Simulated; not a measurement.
## Simulated STM of Pt(111)-(2x2)-Tl surface alloy

Aim: Tersoff-Hamann images and vacuum spectra of Pt(111)-(2x2)-Tl surface alloy.

Main program and level: unnamed code; plane-wave DFT, PBE, built-in PAW, in the first sound run; inputs show where later runs differ.

### 1. Starting point

The cell holds 16 atoms: 15 Pt and 1 Tl. Cell: a = 5.544 Å, b = 5.544 Å, c = 24.234 Å, α = 90.0°, β = 90.0°, γ = 60.0°. Vacuum lies along c.

As a file:

```cif
data_structure
_symmetry_space_group_name_H-M 'P 1'
_symmetry_Int_Tables_number 1
_cell_length_a 5.5437
_cell_length_b 5.5437
_cell_length_c 24.2336
_cell_angle_alpha 90.000
_cell_angle_beta 90.000
_cell_angle_gamma 60.000
_cell_volume 644.99
loop_
_atom_site_label
_atom_site_type_symbol
_atom_site_fract_x
_atom_site_fract_y
_atom_site_fract_z
_atom_site_occupancy
Pt1 Pt 0.00000 0.00000 0.35075 1
Pt2 Pt 0.00000 0.50000 0.35075 1
Pt3 Pt 0.50000 0.00000 0.35075 1
Pt4 Pt 0.50000 0.50000 0.35075 1
Pt5 Pt 0.16667 0.16667 0.44414 1
Pt6 Pt 0.16667 0.66667 0.44414 1
Pt7 Pt 0.66667 0.16667 0.44414 1
Pt8 Pt 0.66667 0.66667 0.44414 1
Pt9 Pt 0.33333 0.33333 0.53753 1
Pt10 Pt 0.33333 0.83333 0.53753 1
Pt11 Pt 0.83333 0.33333 0.53753 1
Pt12 Pt 0.83333 0.83333 0.53753 1
Pt13 Pt 0.00000 0.00000 0.63093 1
Pt14 Pt 0.00000 0.50000 0.63093 1
Pt15 Pt 0.50000 0.00000 0.63093 1
Tl16 Tl 0.50000 0.50000 0.64925 1
```

### 2. Relaxing the slab

The structure is relaxed first, because levels and dipoles at a surface follow the positions of the outer atoms.

input.yaml

```yaml
crystal:
  lattice:
    - [5.5437171645, 0.0, 0.0]
    - [2.7718585823, 4.8009998959, 0.0]
    - [0.0, 0.0, 24.2336391657]
  atoms:
    - { symbol: Pt, position: [0.0, 0.0, 0.3507521071] }
    - { symbol: Pt, position: [0.0, 0.5, 0.3507521071] }
    - { symbol: Pt, position: [0.5, 0.0, 0.3507521071] }
    - { symbol: Pt, position: [0.5, 0.5, 0.3507521071] }
    - { symbol: Pt, position: [0.16666667, 0.16666667, 0.4441434892] }
    - { symbol: Pt, position: [0.16666667, 0.66666667, 0.4441434892] }
    - { symbol: Pt, position: [0.66666667, 0.16666667, 0.4441434892] }
    - { symbol: Pt, position: [0.66666667, 0.66666667, 0.4441434892] }
    - { symbol: Pt, position: [0.33333333, 0.33333333, 0.5375348713] }
    - { symbol: Pt, position: [0.33333333, 0.83333333, 0.5375348713] }
    - { symbol: Pt, position: [0.83333333, 0.33333333, 0.5375348713] }
    - { symbol: Pt, position: [0.83333333, 0.83333333, 0.5375348713] }
    - { symbol: Pt, position: [0.0, 0.0, 0.6309262534] }
    - { symbol: Pt, position: [0.0, 0.5, 0.6309262534] }
    - { symbol: Pt, position: [0.5, 0.0, 0.6309262534] }
    - { symbol: Tl, position: [0.5, 0.5, 0.6492478929] }
kpoints:
  mp_grid: { grid: [6, 6, 1] }
hamiltonian:
  xc: pbe
scf:
  occupations: { method: fermi_dirac, width: 0.1 }
  convergence: { dr2_threshold: 1.0e-08 }
efield:
  axis: 3
  dipole_correction: true
  ramp_position: 0.97
  ramp_width: 0.06
relax:
  f_tol: 0.015
  max_steps: 90
  constraints: [{ sites: [0, 1, 2, 3, 4, 5, 6, 7] }]
output:
  write_potential: true
  write_density: true
  volumetric_format: npy
```

Command:

```console
$ dft run input.yaml --threads 4 --pin off --max-ram 12288MiB --backend cpu --events-out ev --progress --plain --runs-dir out
```

Numbers of over 12 decimals in the logs are rounded to 6 here.

Log:

```text
Engine: dft, aarch64-unknown-linux-gnu
Pseudopotentials: kind: paw
Pseudopotential: Pt, paw, valence charge 18, recommended cutoff 420 eV (normal), Pt.paw
Pseudopotential: Tl, paw, valence charge 13, recommended cutoff 420 eV (normal), Tl.paw
Functional definition: PBE
  parameter kappa = 0.804
  parameter beta = 0.066725
  exchange = pbe_x(kappa = kappa, mu = beta*pi^2/3)
  correlation = pbe_c(beta = beta)
Crystal: 16 atoms, lattice volume = 644.988 Å³
Basis set: ecut = 420 eV, 12645 PW (Γ), exchange–correlation on 80×80×324 points (8 copies of the dense FFT grid, shifted against one another)
Bands: 170, of which v1, the nominal top of the filled ones, is band 142 counted from 1 (141 counted from 0)
Symmetry: 6 space group operations
Space group: P3m1 (ITA 156), of the structure as read, at distance tolerance 8.6e-5 Å
k-points: 7 of 36 (time reversal used)
Non-local potential: Pt, projectors of the file, l = 0: 3, l = 1: 2, l = 2: 2, l = 3: 1
Non-local potential: Tl, projectors of the file, l = 0: 2, l = 1: 2, l = 2: 2, l = 3: 1
PAW form: soft (Blöchl's): semilocal exchange-correlation on the pseudo side does not see the compensation charge
PAW one-centre angular grid: Pt, 590 points (default); XC on 64 Gauss nodes
PAW one-centre angular grid: Tl, 590 points (default); XC on 64 Gauss nodes
Initial density: superposition of atomic densities (neutral atoms: chi_scale 0, normalization atom), corrected by the library's trained network
Initial wavefunctions: pseudopotential atomic-orbital guess
Functional: x = pbe(κ = 0.804, μ = 0.219515), c = pbe(β = 0.066725)
SCF iter   1: F=—  HF=-199285.958385 eV  |F-HF|=—  |Δ(HF+E_count)|=         —  Δρ=7.93e-3  dr2=4.46e0  ethr=1.77e-3  p=0.063 e·Å  D=1.78e-2 V/Å  ΔV_dip=-0.43 eV  dr2_dipole=1.29e0  V_vac-E_F(+/−)=4.75/5.18 eV  ⟨swp⟩=7.1  Hψ=4818  notcnv=0  defer=59
efield: sawtooth ramp at fractional position 0.9700 (set: `efield.ramp_position`, or a place that a band, a saddle search or an elastic batch's reference lends), width 0.0600; the density the first Hamiltonian is built on has a dipole p = 0.063 e·Å; the dipole correction subtracts the counter field D = 1.78e-2 V/Å, which shifts the + side's vacuum level by -0.43 eV against the − side's; the planar-averaged density in the ramp window peaks in size at 1.5e-5 e/Å³
preconditioner: auto → LDOS  [metal: Δε(μ)=0.008 eV  Ē_g=7.808 eV  σ=0.100 eV  W_gap=0.02  n_scr=138 (ndim 8)  ℏωp=18.7 eV  f_vac=0.567  D(μ)=23.49/eV (n_scr^D=174)  β→1.0]
SCF iter   2: F=—  HF=-199285.915353 eV  |F-HF|=—  |Δ(HF+E_count)|=   4.30e-2  Δρ=3.23e-3  dr2=2.22e-1  ethr=1.58e-3  p=0.096 e·Å  D=2.69e-2 V/Å  ΔV_dip=-0.65 eV  dr2_dipole=4.75e-2  V_vac-E_F(+/−)=4.98/5.63 eV  ⟨swp⟩=1.7  Hψ=1384  notcnv=0  defer=80
SCF iter   3: F=—  HF=-199285.916628 eV  |F-HF|=—  |Δ(HF+E_count)|=   1.28e-3  Δρ=1.77e-3  dr2=1.08e-1  ethr=7.84e-5  p=0.096 e·Å  D=2.70e-2 V/Å  ΔV_dip=-0.65 eV  dr2_dipole=6.37e-3  V_vac-E_F(+/−)=4.93/5.59 eV  ⟨swp⟩=2.0  Hψ=1711  notcnv=0  defer=83
SCF iter   4: F=—  HF=-199285.906681 eV  |F-HF|=—  |Δ(HF+E_count)|=   9.95e-3  Δρ=6.83e-4  dr2=7.04e-3  ethr=3.80e-5  p=0.102 e·Å  D=2.87e-2 V/Å  ΔV_dip=-0.69 eV  dr2_dipole=2.12e-6  V_vac-E_F(+/−)=4.97/5.66 eV  ⟨swp⟩=2.0  Hψ=1646  notcnv=0  defer=83
SCF iter   5: F=—  HF=-199285.905658 eV  |F-HF|=—  |Δ(HF+E_count)|=   1.02e-3  Δρ=2.65e-4  dr2=2.09e-3  ethr=2.49e-6  p=0.102 e·Å  D=2.86e-2 V/Å  ΔV_dip=-0.69 eV  dr2_dipole=4.39e-5  V_vac-E_F(+/−)=4.96/5.65 eV  ⟨swp⟩=2.9  Hψ=2014  notcnv=0  defer=83
SCF iter   6: F=—  HF=-199285.905620 eV  |F-HF|=—  |Δ(HF+E_count)|=   3.73e-5  Δρ=1.11e-4  dr2=6.33e-4  ethr=7.37e-7  p=0.102 e·Å  D=2.86e-2 V/Å  ΔV_dip=-0.69 eV  dr2_dipole=3.58e-6  V_vac-E_F(+/−)=4.96/5.65 eV  ⟨swp⟩=1.3  Hψ=1112  notcnv=0  defer=83
SCF iter   7: F=—  HF=-199285.905612 eV  |F-HF|=—  |Δ(HF+E_count)|=   8.13e-6  Δρ=3.96e-5  dr2=6.10e-5  ethr=2.24e-7  p=0.102 e·Å  D=2.86e-2 V/Å  ΔV_dip=-0.69 eV  dr2_dipole=5.92e-7  V_vac-E_F(+/−)=4.96/5.66 eV  ⟨swp⟩=1.3  Hψ=1178  notcnv=0  defer=83
SCF iter   8: F=—  HF=-199285.905576 eV  |F-HF|=—  |Δ(HF+E_count)|=   3.57e-5  Δρ=2.41e-5  dr2=9.26e-6  ethr=2.15e-8  p=0.102 e·Å  D=2.86e-2 V/Å  ΔV_dip=-0.69 eV  dr2_dipole=1.26e-7  V_vac-E_F(+/−)=4.96/5.66 eV  ⟨swp⟩=2.0  Hψ=1646  notcnv=0  defer=83
SCF iter   9: F=—  HF=-199285.906748 eV  |F-HF|=—  |Δ(HF+E_count)|=   1.17e-3  Δρ=9.14e-6  dr2=1.23e-6  ethr=3.27e-9  p=0.102 e·Å  D=2.86e-2 V/Å  ΔV_dip=-0.69 eV  dr2_dipole=2.21e-9  V_vac-E_F(+/−)=4.96/5.66 eV  ⟨swp⟩=2.0  Hψ=1745  notcnv=0  defer=81
SCF iter  10: F=—  HF=-199285.906748 eV  |F-HF|=—  |Δ(HF+E_count)|=   1.76e-8  Δρ=3.87e-6  dr2=3.47e-7  ethr=4.36e-10  p=0.102 e·Å  D=2.86e-2 V/Å  ΔV_dip=-0.69 eV  dr2_dipole=7.25e-9  V_vac-E_F(+/−)=4.96/5.66 eV  ⟨swp⟩=2.6  Hψ=2350  notcnv=0  defer=81
SCF iter  11: F=—  HF=-199285.906748 eV  |F-HF|=—  |Δ(HF+E_count)|=   5.03e-8  Δρ=2.24e-6  dr2=8.08e-8  ethr=1.23e-10  p=0.102 e·Å  D=2.86e-2 V/Å  ΔV_dip=-0.69 eV  dr2_dipole=1.33e-9  V_vac-E_F(+/−)=4.96/5.66 eV  ⟨swp⟩=2.3  Hψ=1841  notcnv=0  defer=81
SCF iter  12: F=—  HF=-199285.906748 eV  |F-HF|=—  |Δ(HF+E_count)|=   3.65e-8  Δρ=1.08e-6  dr2=1.76e-8  ethr=2.86e-11  p=0.102 e·Å  D=2.86e-2 V/Å  ΔV_dip=-0.69 eV  dr2_dipole=1.63e-9  V_vac-E_F(+/−)=4.96/5.66 eV  ⟨swp⟩=2.0  Hψ=1597  notcnv=0  defer=81
SCF iter  13: F=-199285.906748 eV  HF=-199285.906748 eV  |F-HF|=5.56e-9  |Δ(HF+E_count)|=   2.62e-8  Δρ=3.95e-7  dr2=5.08e-9  ethr=3.53e-12  p=0.102 e·Å  D=2.86e-2 V/Å  ΔV_dip=-0.69 eV  dr2_dipole=8.95e-10  V_vac-E_F(+/−)=4.96/5.66 eV  ⟨swp⟩=9.0  Hψ=7817  notcnv=0
SCF 1 converged in 13 iterations: F = -199285.906748 eV  dr2 = 5.08e-9
  greatest PAW one-centre occupation: 1.000 electrons in one spin orbital (limit 2), on the Pt atom at site 11 (counted from 0), in its partial waves of l = 0
relax step   1: F+E_penalty+E_count = -199285.90674830 eV  Δ(F+E_penalty+E_count) = +0.000e0 eV  max|allowed force component| = 9.775e-1 eV/Å  Δτ_max = 0.0000 Å  (13 SCF iters, accepted)
Initial density: handed on by an earlier stage of this run
Initial wavefunctions: those handed on with the density
iter 1 solved again at ethr=2.70e-5 eV; its pass at ethr=3.10e-3 eV (dr2=7.64e-2 eV) is discarded
SCF iter   1: F=—  HF=-199286.092159 eV  |F-HF|=—  |Δ(HF+E_count)|=         —  Δρ=3.20e-3  dr2=5.25e-2  ethr=2.70e-5  p=0.102 e·Å  D=2.86e-2 V/Å  ΔV_dip=-0.69 eV  dr2_dipole=1.15e-2  V_vac-E_F(+/−)=4.96/5.66 eV  ⟨swp⟩=2.1  Hψ=4549  notcnv=0  defer=83
[...]
SCF 3 converged in 10 iterations: F = -199286.184828 eV  dr2 = 8.20e-9
relax step   3: F+E_penalty+E_count = -199286.18482814 eV  Δ(F+E_penalty+E_count) = -9.765e-2 eV  max|allowed force component| = 2.906e-1 eV/Å  Δτ_max = 0.1953 Å  (10 SCF iters, accepted)
[...]
relax step   4: F+E_penalty+E_count = -199286.21043922 eV  Δ(F+E_penalty+E_count) = -2.561e-2 eV  max|allowed force component| = 3.592e-2 eV/Å  Δτ_max = 0.1478 Å  (10 SCF iters, accepted)
SCF iter   1: F=—  HF=-199286.209825 eV  |F-HF|=—  |Δ(HF+E_count)|=         —  Δρ=3.01e-4  dr2=5.83e-4  ethr=1.02e-6  p=0.162 e·Å  D=4.55e-2 V/Å  ΔV_dip=-1.10 eV  dr2_dipole=1.18e-4  V_vac-E_F(+/−)=4.58/5.68 eV  ⟨swp⟩=3.3  Hψ=2740  notcnv=0  defer=82
efield: sawtooth ramp at fractional position 0.9700 (set: `efield.ramp_position`, or a place that a band, a saddle search or an elastic batch's reference lends), width 0.0600; the density the first Hamiltonian is built on has a dipole p = 0.162 e·Å; the dipole correction subtracts the counter field D = 4.55e-2 V/Å, which shifts the + side's vacuum level by -1.10 eV against the − side's; the planar-averaged density in the ramp window peaks in size at 1.5e-7 e/Å³
preconditioner: auto → LDOS  [metal: Δε(μ)=0.031 eV  Ē_g=7.685 eV  σ=0.100 eV  W_gap=0.08  n_scr=138 (ndim 8)  ℏωp=18.7 eV  f_vac=0.558  D(μ)=23.92/eV (n_scr^D=174)  β→1.0]
SCF iter   2: F=—  HF=-199286.209825 eV  |F-HF|=—  |Δ(HF+E_count)|=   2.25e-7  Δρ=1.25e-4  dr2=2.18e-4  ethr=2.06e-7  p=0.164 e·Å  D=4.60e-2 V/Å  ΔV_dip=-1.11 eV  dr2_dipole=3.19e-5  V_vac-E_F(+/−)=4.57/5.68 eV  ⟨swp⟩=2.0  Hψ=2051  notcnv=0  defer=82
SCF iter   3: F=—  HF=-199286.209789 eV  |F-HF|=—  |Δ(HF+E_count)|=   3.63e-5  Δρ=5.85e-5  dr2=3.81e-5  ethr=7.72e-8  p=0.164 e·Å  D=4.60e-2 V/Å  ΔV_dip=-1.11 eV  dr2_dipole=2.33e-7  V_vac-E_F(+/−)=4.57/5.68 eV  ⟨swp⟩=2.4  Hψ=1818  notcnv=0  defer=82
SCF iter   4: F=—  HF=-199286.209803 eV  |F-HF|=—  |Δ(HF+E_count)|=   1.49e-5  Δρ=1.70e-5  dr2=3.66e-6  ethr=1.35e-8  p=0.164 e·Å  D=4.60e-2 V/Å  ΔV_dip=-1.11 eV  dr2_dipole=1.35e-7  V_vac-E_F(+/−)=4.57/5.68 eV  ⟨swp⟩=3.3  Hψ=2115  notcnv=0  defer=82
SCF iter   5: F=—  HF=-199286.210945 eV  |F-HF|=—  |Δ(HF+E_count)|=   1.14e-3  Δρ=4.87e-6  dr2=4.92e-7  ethr=1.29e-9  p=0.164 e·Å  D=4.60e-2 V/Å  ΔV_dip=-1.11 eV  dr2_dipole=3.46e-8  V_vac-E_F(+/−)=4.57/5.68 eV  ⟨swp⟩=2.1  Hψ=1824  notcnv=0  defer=82
SCF iter   6: F=—  HF=-199286.210945 eV  |F-HF|=—  |Δ(HF+E_count)|=   1.53e-7  Δρ=2.64e-6  dr2=1.25e-7  ethr=1.74e-10  p=0.164 e·Å  D=4.60e-2 V/Å  ΔV_dip=-1.11 eV  dr2_dipole=8.72e-10  V_vac-E_F(+/−)=4.57/5.68 eV  ⟨swp⟩=2.0  Hψ=1605  notcnv=0  defer=82
SCF iter   7: F=—  HF=-199286.210945 eV  |F-HF|=—  |Δ(HF+E_count)|=   9.69e-8  Δρ=1.37e-6  dr2=3.98e-8  ethr=4.41e-11  p=0.164 e·Å  D=4.60e-2 V/Å  ΔV_dip=-1.11 eV  dr2_dipole=1.81e-10  V_vac-E_F(+/−)=4.57/5.68 eV  ⟨swp⟩=2.0  Hψ=1570  notcnv=0  defer=82
SCF iter   8: F=-199286.210945 eV  HF=-199286.210945 eV  |F-HF|=7.25e-9  |Δ(HF+E_count)|=   3.72e-8  Δρ=6.06e-7  dr2=6.39e-9  ethr=3.53e-12  p=0.164 e·Å  D=4.60e-2 V/Å  ΔV_dip=-1.11 eV  dr2_dipole=7.55e-12  V_vac-E_F(+/−)=4.57/5.68 eV  ⟨swp⟩=7.9  Hψ=7947  notcnv=0
SCF 5 converged in 8 iterations: F = -199286.210945 eV  dr2 = 6.39e-9
relax step   5: F+E_penalty+E_count = -199286.21094498 eV  Δ(F+E_penalty+E_count) = -5.058e-4 eV  max|allowed force component| = 7.581e-3 eV/Å  Δτ_max = 0.0193 Å  (8 SCF iters, accepted)
NSCF: frozen V_eff on 7 k-points
the band table was solved once a step of the walk had ended and its energy, with any forces and stress, was formed, with the checks that follow a solve (5660 applications of the Hamiltonian). They found nothing against the state; the energy, forces and stress were not computed again (output.eigenvalues in the input reference)
SCF converged after 8 iterations
Free energy (F): -199286.210945 eV
Harris-Foulkes:  -199286.210945 eV  (|F-HF|=7.25e-9)
Internal energy: -199285.436980 eV  (E = F + TS)
E sigma→0 (E₀):  -199285.823962 eV
Entropy (-TS):   -0.773965 eV (-48.373 meV/atom)
Fermi energy:    5.463713 eV
Dipole field:    D = 0.045993 V/Å  (p = 0.163938 e·Å, saw-weighted, corrected)
Work function:   Φ+ = 4.5690 eV   Φ− = 5.6836 eV
Levels:          The Fermi level and band energies are counted from a zero that moves with the ramp; work functions are not
--- Per-component energies (eV) ---
  E_band       = -6721.849981
  E_kinetic    = 9889.958724
  E_local      = -452136.429054  (includes V_loc(G=0)·N_el)
  E_nonlocal   = 3318.429147
  E_hartree    = 220740.870062
  E_xc         = -4148.338203
  E_vxc        = -4672.198823  (∫ρ·V_xc dr)
  E_paw        = -151977.831560  (= ΣΔE_a)
  E_vpaw       = -4606.091731  (= ΣTr[D̂ρ^β])
  E_aug_tail   = 0.003036  (compensation charges beyond the density's cutoff)
  E_efield     = 0.003770  (sawtooth field / dipole correction)
  E_vefield    = 2.728041  (∫n·V_field dr)
  E_ewald      = 175027.897098
  E_smearing   = -0.773965  (= −TS)
  E_closure    = -0.000000  (closes the sum)
  Σ components = -199286.210945   (vs F -199286.210945, Δ=0.00e0)
--- Forces (eV/Å), atoms counted from 1 ---
  atom   1  Pt    -0.04400220    -0.02540468    -0.51285760
  atom   2  Pt     0.00000000     0.05080937    -0.51285760
  atom   3  Pt     0.04400220    -0.02540468    -0.51285760
  atom   4  Pt     0.00000000    -0.00000000    -0.55289008
  atom   5  Pt    -0.00000000    -0.00000000     0.23475618
  atom   6  Pt     0.05985567    -0.03455768     0.61747660
  atom   7  Pt     0.00000000     0.06911537     0.61747660
  atom   8  Pt    -0.05985567    -0.03455768     0.61747660
  atom   9  Pt     0.00226935     0.00131021    -0.00215901
  atom  10  Pt    -0.00000000    -0.00262042    -0.00215901
  atom  11  Pt    -0.00226935     0.00131021    -0.00215901
  atom  12  Pt     0.00000000     0.00000000     0.00758058
  atom  13  Pt    -0.00046849    -0.00027049    -0.00025334
  atom  14  Pt     0.00000000     0.00054097    -0.00025334
  atom  15  Pt     0.00046849    -0.00027049    -0.00025334
  atom  16  Tl     0.00000000     0.00000000     0.00392874
  max |Σ_I F_I| component: 4.62e-6 eV/Å
--- Band table (eV; the first three rows and the last of 7) ---
  k-point 0: bands = [... 138 lower, 5.7900, 5.7900, 5.7940, 6.0584, 6.0614, 6.0614, 6.2010, 6.2411, ... 24 higher]
  k-point 1: bands = [... 138 lower, 5.4141, 5.4284, 5.5790, 5.6578, 5.6978, 5.7731, 5.8571, 6.0450, ... 24 higher]
  k-point 2: bands = [... 138 lower, 5.1105, 5.1446, 5.3663, 5.4927, 5.5267, 5.6306, 5.7936, 5.7971, ... 24 higher]
  k-point 6: bands = [... 138 lower, 5.0219, 5.0442, 5.0539, 5.1067, 5.1292, 5.1997, 5.2651, 5.2711, ... 24 higher]
--- Relaxed structure (5 steps of the walk, 5 accepted, 0 SCFs on fresh bases) ---
  F+E_penalty+E_count = -199286.21094498 eV   max|allowed force component| = 7.581e-3 eV/Å
  atoms:
    - { symbol: Pt, position: [0.0, 0.0, 0.350752] }
    - { symbol: Pt, position: [0.0, 0.500000, 0.350752] }
    - { symbol: Pt, position: [0.500000, 0.0, 0.350752] }
    - { symbol: Pt, position: [0.5, 0.500000, 0.350752] }
    - { symbol: Pt, position: [0.166667, 0.166667, 0.444143] }
    - { symbol: Pt, position: [0.166667, 0.666667, 0.444143] }
    - { symbol: Pt, position: [0.666667, 0.166667, 0.444143] }
    - { symbol: Pt, position: [0.666667, 0.666667, 0.444143] }
    - { symbol: Pt, position: [0.335148, 0.335148, 0.540298] }
    - { symbol: Pt, position: [0.335148, 0.829704, 0.540298] }
    - { symbol: Pt, position: [0.829704, 0.335148, 0.540298] }
    - { symbol: Pt, position: [0.833333, 0.833333, 0.539256] }
    - { symbol: Pt, position: [-0.000514679, -0.000514679, 0.633376] }
    - { symbol: Pt, position: [-0.000514679, 0.501029, 0.633376] }
    - { symbol: Pt, position: [0.501029, -0.000514679, 0.633376] }
    - { symbol: Tl, position: [0.5, 0.500000, 0.672439] }
```

The job ended after 98 s (4 threads of Arm Neoverse V2, shared host; peak memory 2.5 GiB; 6.5 min of CPU time).

The steps of the relaxation:

| step | energy less that of the first step (eV) | largest force component (eV/Å) |
| --- | --- | --- |
| 1 | 0.0000 | 0.9775 |
| 2 | -0.1804 | 0.6445 |
| 3 | -0.2781 | 0.2906 |
| 4 | -0.3037 | 0.0359 |
| 5 | -0.3042 | 0.0076 |

Forces are held to the 6 operations that the run works with; a distortion that breaks them can't arise in this run.

The atoms that moved most (Å):

| atom | dx | dy | dz | length |
| --- | --- | --- | --- | --- |
| Tl16 | 0.000 | 0.000 | 0.562 | 0.562 |
| Pt9 | 0.015 | 0.009 | 0.067 | 0.069 |
| Pt10 | 0.000 | -0.017 | 0.067 | 0.069 |
| Pt11 | -0.015 | 0.009 | 0.067 | 0.069 |
| Pt14 | 0.000 | 0.005 | 0.059 | 0.060 |
| Pt13 | -0.004 | -0.002 | 0.059 | 0.060 |
| Pt15 | 0.004 | -0.002 | 0.059 | 0.060 |
| Pt12 | 0.000 | 0.000 | 0.042 | 0.042 |

This step gave:

| Property | Result |
| --- | --- |
| energy at zero smearing | -199285.8240 eV |
| work function, upper face | 4.569 eV |
| work function, lower face | 5.684 eV |
| dipole along the normal | 0.1639 e·Å |
| step between the vacuum levels | -1.115 eV |

The relaxation took 5 steps and lowered the energy by 0.30 eV; the largest force on the free atoms ends at 0.0076 eV/Å.

The work function of the upper face is 4.57 eV.

[end of part 1 of 3]

[Logs are printed without paths, hosts, clocks, repeated set-up lines and the standing remarks that a program may print on its own settings, such as how far it seeks lower states.]

[Hosts, paths, dates, database ids (printed as entryN), source tags and the programs' standing remarks are cut or masked in the printed files.]
